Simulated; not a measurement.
**The MXene W2C1 with S ends: bands and core levels**

Aim: core-level components, unfolded bands and work function of the MXene W2C1 with S ends. Spin–orbit coupling is left out of the bands unless a step names it.

Program: an electronic-structure code. Level of theory: DFT, PBE, plane-wave PAW, default files, scalar-relativistic, in the first sound run; inputs show where later runs differ. Results are calculated unless marked as measured.

Most raw output is cut from this account.

### Step 1. Starting point

The cell holds 20 atoms: 8 S, 8 W and 4 C. Its edges and angles: a = 5.860 Å, b = 5.860 Å, c = 20.400 Å, α = 90.0°, β = 90.0°, γ = 120.0°. It derives from W2C1. How the cell was made: MXene sheet; termination: S; lattice typed at the start. Regions: L1, 4 atoms (4 S); L2, 4 atoms (4 W); L3, 4 atoms (4 C); in, 4 atoms (4 W); rest, 4 atoms (4 S). Vacuum lies along c.

### Step 2. Relaxation

The cut or typed positions aren't at rest, and spectra shift with geometry, so the relaxation comes first.

Contents of input.yaml:

```yaml
crystal:
  lattice:
    - [5.86, 0.0, 0.0]
    - [-2.93, 5.0749088662, 0.0]
    - [0.0, 0.0, 20.4]
  atoms:
    - { symbol: S, position: [0.0, 0.0, 0.632352941] }
    - { symbol: S, position: [1.0, 0.5, 0.632352941] }
    - { symbol: S, position: [0.5, 0.0, 0.632352941] }
    - { symbol: S, position: [0.5, 0.5, 0.632352941] }
    - { symbol: W, position: [0.333333333, 0.666666667, 0.558823529] }
    - { symbol: W, position: [0.333333333, 0.166666667, 0.558823529] }
    - { symbol: W, position: [0.833333333, 0.666666667, 0.558823529] }
    - { symbol: W, position: [0.833333333, 0.166666667, 0.558823529] }
    - { symbol: C, position: [0.166666667, 0.333333333, 0.5] }
    - { symbol: C, position: [0.166666667, 0.833333333, 0.5] }
    - { symbol: C, position: [0.666666667, 0.333333333, 0.5] }
    - { symbol: C, position: [0.666666667, 0.833333333, 0.5] }
    - { symbol: W, position: [0.0, 0.0, 0.441176471] }
    - { symbol: W, position: [1.0, 0.5, 0.441176471] }
    - { symbol: W, position: [0.5, 0.0, 0.441176471] }
    - { symbol: W, position: [0.5, 0.5, 0.441176471] }
    - { symbol: S, position: [0.333333333, 0.666666667, 0.367647059] }
    - { symbol: S, position: [0.333333333, 0.166666667, 0.367647059] }
    - { symbol: S, position: [0.833333333, 0.666666667, 0.367647059] }
    - { symbol: S, position: [0.833333333, 0.166666667, 0.367647059] }
kpoints:
  mp_grid: { grid: [6, 6, 1] }
scf:
  occupations: { method: fermi_dirac, width: 0.05 }
  n_extra_bands: 16
hamiltonian:
  xc: pbe
  pseudopotentials: { kind: paw }
output:
  forces: true
  write_potential: true
  volumetric_format: []
relax:
  f_tol: 0.03
  max_steps: 45
  cell: { fix: [c, alpha, beta] }
```

Launch:

```bash
dft run input.yaml --threads 4 --pin off --max-ram 14336MiB --backend cpu --events-out ev --progress --plain --runs-dir out
```

Elapsed: 87 s, on 4 threads of Arm Neoverse V1, shared host; peak memory 2.1 GiB; 5.7 min of CPU time.

Step by step:

```csv
step,energy less that of the first step (eV),largest force component (eV/Å),pressure (GPa),volume (Å³)
1,0.0000,5.3847,26.37,606.67
2,-8.8715,1.1022,5.29,668.71
3,-9.7362,1.6562,1.31,704.13
4,-10.9467,0.8901,-2.37,770.80
5,-11.1331,0.2020,-1.28,760.87
6,-11.1666,0.2097,0.23,755.75
7,-11.1808,0.0100,-0.02,753.37
8*,-11.3108,0.0122,0.15,753.37
9,-11.3116,0.0540,-0.02,758.32
10,-11.3127,0.0037,0.00,757.11
11*,-11.3138,0.0037,0.00,757.11
```

Relaxation steps marked * repeat the geometry before them on a plane-wave basis chosen anew for their cell, so energy and pressure can jump there.

The run keeps the 48 symmetry operations that it works with, so distortions that break them were not tested.

```csv
cell as run,before,after,change
a (Å),5.860,6.546,+11.7 %
b (Å),5.860,6.546,+11.7 %
```

The atoms that moved most (Å, along periodic axes as changes of fractional coordinates times the final cell, across vacuum about the mean position):

```csv
atom,dx,dy,dz,length
W5,0.000,0.000,-0.136,0.136
W6,0.000,0.000,-0.136,0.136
W7,0.000,0.000,-0.136,0.136
W8,0.000,0.000,-0.136,0.136
W16,0.000,0.000,0.136,0.136
W15,0.000,0.000,0.136,0.136
W13,0.000,0.000,0.136,0.136
W14,0.000,0.000,0.136,0.136
```

The relaxed structure:

```cif
data_structure
_symmetry_space_group_name_H-M 'P 1'
_symmetry_Int_Tables_number 1
_cell_length_a 6.5464
_cell_length_b 6.5464
_cell_length_c 20.4000
_cell_angle_alpha 90.000
_cell_angle_beta 90.000
_cell_angle_gamma 120.000
_cell_volume 757.11
loop_
_atom_site_label
_atom_site_type_symbol
_atom_site_fract_x
_atom_site_fract_y
_atom_site_fract_z
_atom_site_occupancy
S1 S 0.00000 0.00000 0.63137 1
S2 S 0.00000 0.50000 0.63137 1
S3 S 0.50000 0.00000 0.63137 1
S4 S 0.50000 0.50000 0.63137 1
W5 W 0.33333 0.66667 0.55216 1
W6 W 0.33333 0.16667 0.55216 1
W7 W 0.83333 0.66667 0.55216 1
W8 W 0.83333 0.16667 0.55216 1
C9 C 0.16667 0.33333 0.50000 1
C10 C 0.16667 0.83333 0.50000 1
C11 C 0.66667 0.33333 0.50000 1
C12 C 0.66667 0.83333 0.50000 1
W13 W 0.00000 0.00000 0.44784 1
W14 W 0.00000 0.50000 0.44784 1
W15 W 0.50000 0.00000 0.44784 1
W16 W 0.50000 0.50000 0.44784 1
S17 S 0.33333 0.66667 0.36863 1
S18 S 0.33333 0.16667 0.36863 1
S19 S 0.83333 0.66667 0.36863 1
S20 S 0.83333 0.16667 0.36863 1
```

Numbers from this step:

- free energy: -91304.7500 eV
- energy at zero smearing: -91304.7150 eV
- smearing term TS: 0.07009 eV
- Fermi energy: 2.676 eV
- symmetry operations: 48
- pressure: 7.17e-4 GPa
- work function, upper face: 5.084 eV
- work function, lower face: 5.084 eV

The relaxation ends with a largest force component of 0.0037 eV/Å.

### Step 3. Bands by layer

The main run: bands along the zone's path, each state's share in the top and middle regions, the DOS and the planar potential. The cell holds 4 small cells, so the bands are unfolded.

Contents of input.yaml:

```yaml
crystal:
  lattice:
    - [6.5463658723, 0.0, 0.0]
    - [-3.2731829361, 5.6693191478, 0.0]
    - [0.0, 0.0, 20.4]
  atoms:
    - { symbol: S, position: [0.0, 0.0, 0.6313716797] }
    - { symbol: S, position: [1.0, 0.5, 0.6313716797] }
    - { symbol: S, position: [0.5, 0.0, 0.6313716797] }
    - { symbol: S, position: [0.5, 0.5, 0.6313716797] }
    - { symbol: W, position: [0.3333333333, 0.6666666667, 0.5521617249] }
    - { symbol: W, position: [0.3333333333, 0.1666666667, 0.5521617249] }
    - { symbol: W, position: [0.8333333333, 0.6666666667, 0.5521617249] }
    - { symbol: W, position: [0.8333333333, 0.1666666667, 0.5521617249] }
    - { symbol: C, position: [0.1666666667, 0.3333333333, 0.5] }
    - { symbol: C, position: [0.1666666667, 0.8333333333, 0.5] }
    - { symbol: C, position: [0.6666666667, 0.3333333333, 0.5] }
    - { symbol: C, position: [0.6666666667, 0.8333333333, 0.5] }
    - { symbol: W, position: [0.0, 0.0, 0.4478382751] }
    - { symbol: W, position: [1.0, 0.5, 0.4478382751] }
    - { symbol: W, position: [0.5, 0.0, 0.4478382751] }
    - { symbol: W, position: [0.5, 0.5, 0.4478382751] }
    - { symbol: S, position: [0.3333333333, 0.6666666667, 0.3686283203] }
    - { symbol: S, position: [0.3333333333, 0.1666666667, 0.3686283203] }
    - { symbol: S, position: [0.8333333333, 0.6666666667, 0.3686283203] }
    - { symbol: S, position: [0.8333333333, 0.1666666667, 0.3686283203] }
kpoints:
  mp_grid: { grid: [6, 6, 1] }
scf:
  occupations: { method: fermi_dirac, width: 0.05 }
  n_extra_bands: 18
hamiltonian:
  xc: pbe
  pseudopotentials: { kind: paw }
output:
  forces: true
  write_potential: true
  volumetric_format: []
  dos:
    projected:
      site_lists:
        layer_1: [3, 2, 1, 0]
        layer_2: [4, 5, 6, 7]
        layer_3: [8, 9, 10, 11]
        middle: [12, 13, 14, 15]
        other_layers: [16, 17, 18, 19]
    de: 0.05
    e_range: [-30, 12]
    method: { smearing: { sigma: 0.15, scheme: gaussian } }
  eigenstates:
    kpoints:
      - [-0.33333333, -0.33333333, 0.0]
      - [-0.375, -0.375, 0.0]
      - [-0.41666667, -0.41666667, 0.0]
      - [-0.45833333, -0.45833333, 0.0]
      - [0.5, 0.5, 0.0]
      - [0.45833333, 0.45833333, 0.0]
      # [... 29 more points ...]
      - [-0.25, 0.5, 0.0]
      - [-0.29166667, -0.41666667, 0.0]
    e_range: [-8.0, 4.0]
    unfold:
      supercell_matrix: [[2, 0, 0], [0, 2, 0], [0, 0, 1]]
      layers:
        axis: 3
        edges: [0.17255, 0.454357, 0.454457, 0.545541, 0.545641, 0.827448]
```

It took 62 s on 4 threads; peak memory 2.8 GiB; 4.1 min of CPU time.

This step gave:

```
smearing term TS                               : 0.07010 eV
zero of energy                                 : Fermi level
share of occupied states in no projected shell : 0.0093 of the occupied states in the window
DOS at the Fermi level                         : 8.352 states/eV/cell
```

A(k,E), total over k along the path and E. Zero: Fermi level.

Ten even steps from '0' (0.08 eV⁻¹) to '9' (4.61 eV⁻¹), each cell a mean:
```
665544698542124564555567655666
012334324544544444333333322110
001333321146664321112333331000
012100023111111112332233344200
221000001232112332123210012542
732100000246665433320000000137
345532012213441110000000000023
001245541122113100000000001210
000001233421112310000111122000
000000124445654466443333210000
000012454468887656654433210000
000245434766665654456788853100
123454566543124444432111255421
987754323343333432131000014789
986321132200000132113210112589
123211322000000013321355666421
112454320000000001345666665211
566555310000000001246543444566
211233333221222233454455421112
123322321245555322210000122321
531112354210001233100000000125
123321112200000132220000000121
```
Columns: k along the path (Å⁻¹) from 0 to 3.03; rows upwards: E (eV) from -7.7 to 1.71.

A(k,E), top over k along the path and E. Zero: Fermi level.

Ten even steps from '_' (0.03 eV⁻¹) to '@' (1.82 eV⁻¹), each cell a mean:
```
++++++==--==++%%**==--::....--==++====++====++**++====++++++
__....::----::::--==----------------------------::::....____
______::::::::::....--==++++==::........::::::::::::________
__..::________..::..__............::::::..::::::::----..____
..::______________::--::....::--::......::..______..::==--..
++--..____________::==**##**++----::::..________________::++
::--====--..__..::::..::==--......______________________::::
______::--==++--....::::....::..____________________..::..__
__________....::----::......::--..______..........::::______
____________..::========++======****++====------::..________
________..::++**====++**####**++++****++====----::..________
______::==++==--==**++++****++++++====++**##%%@@%%**--..____
..::====++++++****++==--..::==========::::......--++**==::..
@@@@####**++--::----==--------==--::..--..________..==##@@@@
@@%%**==::....--::::____..____..--::::..::::..____..::==##@@
..::--::....--::::______________..----::..::==++++++++==::..
......--++==--::__________________..--==++++==========::....
****++====--::______________________..--====--::------++****
::......::::........__________........::::::------........::
__....::....::..__..::::::::::........____________........__
::..______....--::..__________......____________________..::
__........______....__________..::......________________..__
```
Columns: k along the path (Å⁻¹) from 0 to 3.03; rows upwards: E (eV) from -7.7 to 1.71.

A(k,E), middle over k along the path and E. Zero: Fermi level.

Values in eV⁻¹, 12 rows by 16 columns, each cell a mean:
```
0.60 0.67 0.68 0.77 0.96 0.77 0.63 0.70 0.79 0.76 0.78 0.84 1.05 0.77 0.66 0.60
0.10 0.40 0.45 0.42 0.35 0.50 0.77 0.67 0.40 0.31 0.45 0.59 0.73 0.68 0.27 0.09
0.52 0.22 0.08 0.07 0.21 0.40 0.28 0.36 0.45 0.43 0.45 0.38 0.23 0.31 0.70 0.63
0.78 0.70 0.46 0.23 0.28 0.29 0.57 0.41 0.23 0.23 0.11 0.05 0.05 0.05 0.18 0.66
0.07 0.11 0.33 0.54 0.45 0.39 0.21 0.28 0.29 0.10 0.09 0.10 0.14 0.24 0.28 0.09
0.04 0.05 0.10 0.25 0.35 0.66 1.14 1.00 0.64 0.60 0.41 0.31 0.26 0.14 0.06 0.04
0.10 0.22 0.36 0.41 0.61 0.74 0.52 0.59 0.66 0.53 0.46 0.43 0.41 0.40 0.23 0.10
0.88 0.55 0.33 0.26 0.37 0.32 0.17 0.22 0.40 0.27 0.32 0.18 0.11 0.16 0.46 0.88
0.32 0.46 0.28 0.30 0.26 0.07 0.05 0.06 0.12 0.30 0.23 0.65 0.99 0.85 0.57 0.33
0.45 0.67 0.95 0.80 0.35 0.15 0.13 0.13 0.20 0.51 1.07 1.09 0.85 0.84 0.75 0.46
0.45 0.62 0.66 0.76 0.81 1.16 1.27 1.25 1.06 0.92 0.60 0.36 0.37 0.47 0.59 0.47
1.10 0.76 0.73 0.76 0.87 0.37 0.14 0.18 0.60 0.71 0.47 0.06 0.04 0.05 0.30 1.06
```
Columns: k along the path (Å⁻¹) from 0 to 3.03; rows upwards: E (eV) from -7.7 to 1.71.

Peaks of A(k,E) at the labelled points: for each region the eleven nearest the zero at most, each over 6 % of that point's highest, and the highest may be left out; weight and spread sum the levels within three half widths or 0.3 eV, so near peaks share levels. Peaks of the spectral function, the first 40 of 59 rows:

```csv
point,weight on,E (eV),A (1/eV),weight near the peak,rms spread of levels (eV)
K,total,-7.16,4.33,2,0
K,total,-5.9,4.195,2,0.034
K,total,-4.32,7.419,5,0.115
K,total,-0.76,4.755,3,0.132
K,total,1.62,4.269,2,0
K,top,-7.16,0.706,0.316,0
K,top,-5.9,1.697,0.818,0.034
K,top,-4.3,2.958,1.963,0.11
K,top,-0.76,1.39,0.909,0.135
K,top,-0.52,1.019,0.909,0.135
K,top,1.62,1.428,0.669,0
K,middle,-7.16,2.916,1.367,0
K,middle,-5.9,0.8,0.363,0.032
K,middle,-4.4,1.609,1.072,0.119
K,middle,-0.76,1.969,1.179,0.126
K,middle,1.62,1.406,0.658,0
Γ,total,-6.56,4.264,2,0
Γ,total,-4.14,2.298,1,0
Γ,total,-3.08,4.842,3,0.214
Γ,total,-2.56,6.283,3,0.045
Γ,total,-0.7,4.831,3,0.138
Γ,total,0.74,4.704,3,0.163
Γ,total,1.06,2.96,3,0.163
Γ,top,-6.56,0.735,0.342,0
Γ,top,-4.14,1.011,0.448,0
Γ,top,-3.08,1.806,1.168,0.217
Γ,top,-2.58,2.061,0.982,0.047
Γ,top,-0.7,1.994,1.158,0.128
Γ,top,0.74,1.53,0.906,0.154
Γ,top,1.06,0.815,0.906,0.154
Γ,middle,-6.56,2.789,1.315,0
Γ,middle,-4.14,0.275,0.103,0
Γ,middle,-3.08,1.224,0.662,0.199
Γ,middle,-2.54,2.192,1.035,0.035
Γ,middle,-0.98,1.012,0.684,0.144
Γ,middle,-0.72,0.846,0.684,0.144
Γ,middle,0.74,1.64,1.184,0.171
Γ,middle,1.08,1.337,1.184,0.171
M,total,-6.1,4.38,2,0.016
M,total,-5.16,4.614,3,0.111
```

The DOS has structure finer than the step of the table below, so its rows give means over 1 eV, whole bins alone (the curve runs from -17.2 to 1.77 eV). Peaks (eV: height): total -12.7: 18.7, -5.6: 20.1, -3.5: 21.4, 1.5: 33.0; W 5d -5.6: 8.73, -3.5: 8.57, 0.7: 11.6, 1.5: 24.3; S 3p -5.6: 7.86, -3.3: 11.1, -2.1: 6.66, 1.5: 5.44; C 2p -7.4: 3.33, -6.1: 5.51, -2.1: 1.14, 1.4: 1.49; S 3s -13.0: 10.6.

* holds the states left over by the projection beside any projected weight of its own. DOS against E, zero at the Fermi level; means over each step; 7 of 8 lines; values in states/eV/cell:

```csv
E (eV),total,W 5d,S 3p,C 2p,S 3s,C 2s,W 6s
-16,0.00857,0,1.4e-4,6.3e-6,0.00285,0.00128,0.00426
-15,1.38,0.00444,0.0338,0.00909,0.518,0.205,0.602
-14,5.79,0.410,0.172,0.0876,3.58,0.394,1.09
-13,14.6,2.74,0.208,0.0616,7.78,2.96,0.663
-12,2.22,0.346,0.0199,0.00413,0.697,1.03,0.0593
-11,0,0,0,0,0,0,0
-10,0,0,0,0,0,0,0
-9,0.186,0.0641,0.0253,0.0596,0.00427,3.2e-4,0.0297
-8,5.09,1.81,0.558,1.75,0.261,0.0264,0.603
-7,7.40,2.86,0.883,2.69,0.336,0.0237,0.491
-6,15.6,6.41,4.02,4.38,0.118,0.0370,0.314
-5,11.7,4.71,4.95,1.49,0.194,0.0424,0.0697
-4,14.8,5.29,7.89,0.753,0.327,0.128,0.158
-3,16.0,5.19,9.03,0.682,0.470,0.167,0.190
-2,7.96,2.72,4.19,0.682,0.0757,0.0360,0.0777
-1,6.22,3.31,2.29,0.440,0.0150,0.0135,0.0370
0,7.08,5.03,1.50,0.367,0.0139,0.0125,0.0416
1,14.8,11.3,1.87,0.866,0.109,0.0347,0.208
```

This run's widths, added to any smearing of the DOS itself: Gaussian 0.2 eV, Lorentzian 0.05 eV plus 0.03 an eV of depth. The intensity by binding energy, zero at the Fermi level; values in % of the maximum within 13 eV:

```csv
binding energy (eV),21.2 eV,40.8 eV,150 eV,1486.7 eV,8047.8 eV
-1.0,0.713,0.766,0.577,0.760,0.675
-0.5,1.23,1.35,0.880,1.33,1.18
0.0,22.0,26.1,9.54,25.4,22.9
0.5,49.4,55.6,26.5,54.1,47.8
1.0,41.6,45.1,25.6,44.2,38.6
1.5,31.4,32.2,22.6,31.3,27.0
2.0,45.3,42.0,41.1,41.5,34.1
2.5,42.8,35.2,49.1,37.7,29.6
3.0,82.9,72.2,92.8,79.1,63.9
3.5,99.0,92.1,97.2,98.9,81.7
4.0,70.5,63.8,72.2,67.8,55.6
4.5,58.8,56.9,50.5,56.2,47.1
5.0,66.7,67.3,50.2,63.1,54.1
5.5,91.0,91.8,63.7,80.1,68.6
6.0,90.0,96.5,45.1,70.3,63.8
6.5,67.9,75.9,29.2,54.4,52.5
7.0,39.9,45.3,18.0,32.9,32.8
7.5,41.5,47.7,19.3,35.1,37.1
8.0,27.1,31.1,13.0,23.5,25.2
8.5,11.5,13.2,5.95,10.2,11.2
9.0,2.87,3.61,2.13,3.14,3.30
9.5,1.47,2.18,1.68,2.19,2.28
10.0,0.973,1.85,1.77,2.11,2.22
10.5,0.714,1.94,2.21,2.47,2.62
11.0,0.554,2.50,3.24,3.44,3.65
11.5,-,4.26,5.96,6.04,6.36
12.0,-,12.6,18.3,17.2,17.7
12.5,-,46.9,65.4,62.2,63.4
13.0,-,53.2,82.5,92.7,101
13.5,-,37.9,64.3,75.1,86.1
14.0,-,17.9,36.8,40.4,49.9
14.5,-,8.63,18.9,19.8,26.3
15.0,-,4.67,10.2,10.5,14.8
15.5,-,2.30,4.67,4.86,6.70
16.0,-,1.22,2.19,2.35,2.97
16.5,-,0.834,1.40,1.52,1.84
17.0,-,0.627,1.01,1.10,1.30
```

Maxima picked by a test of local sharpness, so broad peaks and shoulders can be missing; peaks within 0.45 eV of a curve's cut are left out. Valence peaks, by row:

```csv
photon energy (eV),binding energy (eV),height (% of the maximum within 13 eV),main shell,its share (%)
21.2,7.45,41.95,W 5d,50.31
21.2,5.7,97.67,W 5d,54.81
21.2,3.45,100,W 5d,57.71
21.2,2.15,53.15,W 5d,50.03
21.2,1.7,37.73,W 5d,59.87
21.2,0.5,49.95,W 5d,75.64
40.8,12.75,58.39,W 5d,42.56
40.8,7.45,48.3,W 5d,59.46
40.8,5.7,100,W 5d,72.67
40.8,3.45,92.88,W 5d,84.33
40.8,2.15,46.68,W 5d,77.33
40.8,1.7,37.27,W 5d,82.3
40.8,0.9,46.73,W 5d,89.68
40.8,0.45,56.95,W 5d,91.87
150,12.85,84.28,S 3s,62.6
150,7.45,19.55,S 3p,32.88
150,5.6,65.35,S 3p,76.51
150,3.35,100,S 3p,84.21
150,2.2,54.15,S 3p,87.17
150,0.65,28.77,S 3p,79.66
1487,13.05,93,S 3s,69.04
1487,7.45,35.48,W 5d,79.08
1487,5.6,84.53,W 5d,84.92
1487,3.45,100,W 5d,76.52
1487,2.15,46.65,W 5d,75.6
1487,1.7,36.05,W 5d,83.12
1487,0.9,45.86,W 5d,89.28
1487,0.45,55.46,W 5d,92.16
8048,13.1,102.3,S 3s,72.91
8048,7.45,37.36,W 5d,70.33
8048,5.65,73.03,W 5d,92.28
8048,3.45,82.66,W 5d,86.68
8048,2.1,37.44,W 5d,89.11
8048,1.65,30.46,W 5d,92.43
8048,0.9,40.01,W 5d,95.81
8048,0.45,49.31,W 5d,97.05
```

(Continued in part 2 of 3.)

[Logs are printed without paths, hosts, clocks, repeated set-up lines and the standing remarks that a program may print on its own settings, such as how far it seeks lower states.]

[Hosts, paths, dates, database ids (printed as entryN), source tags and the programs' standing remarks are cut or masked in the printed files.]

[Maps of the electrostatic potential energy from the program leave out the sawtooth potential of an applied field or a dipole correction, so their vacuum need not be flat; work functions include it.]
